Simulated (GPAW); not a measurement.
# H2 in line between two C chains: current against bias, fitted and tested on a withheld row

System: H2 in line between two C chains, 12 C and 2 H in the cell. Cell as run: a = 9.000, b = 9.000, c = 16.667 Å, angles 90.0, 90.0, 90.0°, 14 atoms. From the study “The basis that the transmission of H2 in line between two C chains needs”.

Method: GPAW LCAO, PAW setups; Landauer transmission from Green's functions with principal layers (ASE), zero bias; GPAW LCAO, PAW setups; Landauer transmission from Green's functions with principal layers (ASE), zero bias (GPAW 26.7.0). Settings shared by all rows: DZP basis, PBE, grid spacing 0.2 Å, smearing width 0.1 eV, energies (-2, 2, 0.05) eV, broadening 0.0001 eV, 1×1×5 SCF mesh, 22 k-points along the leads, period 5.12 Å, temperature 500 K. The geometry was built from estimated bond lengths and not relaxed, so the numbers describe this model structure. The currents use the zero-bias T(E) throughout, which holds only while the bias is small against the distance to the nearest feature.

Current through one cell, from the zero-bias transmission. not self-consistent under bias; the bias window is split evenly.

Computed values, one withheld:

```
bias (V)  current (μA)
     0.1          2.20
     0.2          4.40
     0.5             ?
       1         21.77
     1.5         32.25
       2         42.32
```

Q: Choose a law, fit it, and give the withheld current (bias = 0.5 V).

**Law.** With a transmission fixed at zero bias and a window split evenly, the current is odd in the bias: the first term is the conductance and the next ones follow the change of the transmission across the window. In symbols, I = c1 V + c3 V³ + c5 V⁵, with current in μA.

**Fit.** Least squares on 5 rows gives c1 = 22.0038, c3 = -0.24077 and c5 = 0.0074543.

```
bias (V)  computed     fit  computed − fit
     0.1      2.20   2.200           0.000
     0.2      4.40   4.399           0.001
       1     21.77  21.770           0.000
     1.5     32.25  32.250           0.000
       2     42.32  42.320           0.000
```

In this fit the linear term is a conductance of 0.284 G₀ (G₀ = 77.48 μS).

**Prediction.** At bias = 0.5 V the law predicts 10.972 μA. The computed value is 10.97 μA, within one unit of its last digit of the prediction. The row lies between fitted rows, so this is an interpolation. The miss is of the size of the rounding of the printed values.

Cost of the run (GPAW, transmission, PBE, LCAO, HC6, 14 atoms, k-mesh 1×1×5, basis dzp, transverse mesh 1×1): 20 s of wall time on 1 thread of Arm Neoverse V2, shared host.

[Logs are printed without paths, hosts, clocks, repeated set-up lines and the standing remarks that a program may print on its own settings, such as how far it seeks lower states.]

[Hosts, paths, dates, database ids (printed as entryN), source tags and the programs' standing remarks are cut or masked in the printed files.]
